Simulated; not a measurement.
## SrB4 (built on the sites of a database entry of SrIn4), mode at q = (-0.5, -0.5, -0.5) of 459.5i cm⁻¹, pattern of space group no. 59: energy from the parent against largest atomic shift, fitted and tested on a withheld row

System: SrB4 (built on the sites of a database entry of SrIn4), mode at q = (-0.5, -0.5, -0.5) of 459.5i cm⁻¹, pattern of space group no. 59, 2 Sr and 8 B in the cell. Cell as run: a = 3.146, b = 3.146, c = 10.522 Å, angles 90.0, 90.0, 90.0°, 10 atoms. From the study “SrB4 (built on the sites of a database entry of SrIn4): a soft mode frozen in”.

Method: DFT PBEsol, scalar-relativistic, plane waves, PAW. Settings shared by all rows: cutoff 420 eV, Methfessel-Paxton occupations, smearing width 0.2 eV. Each path keeps the symmetry of its pattern, so a lower phase may lie along a pattern not tried. The q mesh stands for a supercell only 6.3 Å across, so branches between the solved wavevectors are rough. A phonon run warned that its eigensolver left some bands unconverged in a pass. The starting cell was built on a prototype and not taken from a measurement, so the phase need not exist.

The table, with one value held back:

```csv
largest atomic shift (Å),energy from the parent (meV/atom)
0,0.0
0.04,-4.4
0.08,-18.0
0.14,?
0.22,-92.0
0.32,-90.7
0.45,34.0
```

What energy from the parent should the row at largest atomic shift = 0.14 Å hold? Fit a suitable law to the other rows.

**Law.** Measured from the parent, where it is zero, the energy is expanded in even powers of the amplitude, as for a mode whose two signs are alike. In symbols, E = c2 u² + c4 u⁴ + c6 u⁶, with energy from the parent in meV/atom.

**Fit.** Least squares on 5 rows gives c2 = -3065.45, c4 = 26715.2 and c6 = -53076.

```csv
largest atomic shift (Å),computed,fit,computed − fit
0.04,-4.4,-4.84,0.44
0.08,-18.0,-18.54,0.54
0.22,-92.0,-91.80,-0.20
0.32,-90.7,-90.76,0.06
0.45,34.0,34.01,-0.01
```

The quadratic term is negative, so the parent is unstable along this mode; the fit's minimum lies at u = 0.271 Å, 102 meV/atom down.

**Prediction.** At largest atomic shift = 0.14 Å the law predicts -50.22 meV/atom. The computed value is -53.0 meV/atom, 2.78 below the prediction (5.5 % of it). The row lies between fitted rows, so this is an interpolation. The miss is 8.6 times the rms residual of the fit, 0.32.

So the prediction fails: the law follows the fitted rows but not this one.

Measured cost of this study's runs, whether or not they are used above (PBEsol, SrB4, cutoff 420 eV), all on 8 threads of Arm Neoverse V1, shared host:

| run | atoms | k-mesh | q-mesh | runs | wall time |
| --- | --- | --- | --- | --- | --- |
| SCF | 5 | 6×6×6 | – | 1 | 0.64 s |
| cell relaxation | 5 | 6×6×6 | – | 1 | 6.1 s |
| cell relaxation | 5 | 16×16×16 | – | 2 | 15 to 26 s each |
| SCF | 5 | 16×16×16 | – | 1 | 2.5 s |
| DFPT phonons | 5 | 16×16×16 | – | 1 | 72 s |
| DFPT phonons | 5 | 16×16×16 | 2×2×2 | 1 | 6.2 min |
| SCF | 10 | 12×12×4 | – | 15 | 2.4 to 5.5 s each |
| cell relaxation | 10 | 12×12×4 | – | 1 | 53 s |

[Logs are printed without paths, hosts, clocks, repeated set-up lines and the standing remarks that a program may print on its own settings, such as how far it seeks lower states.]

[Hosts, paths, dates, database ids (printed as entryN), source tags and the programs' standing remarks are cut or masked in the printed files.]
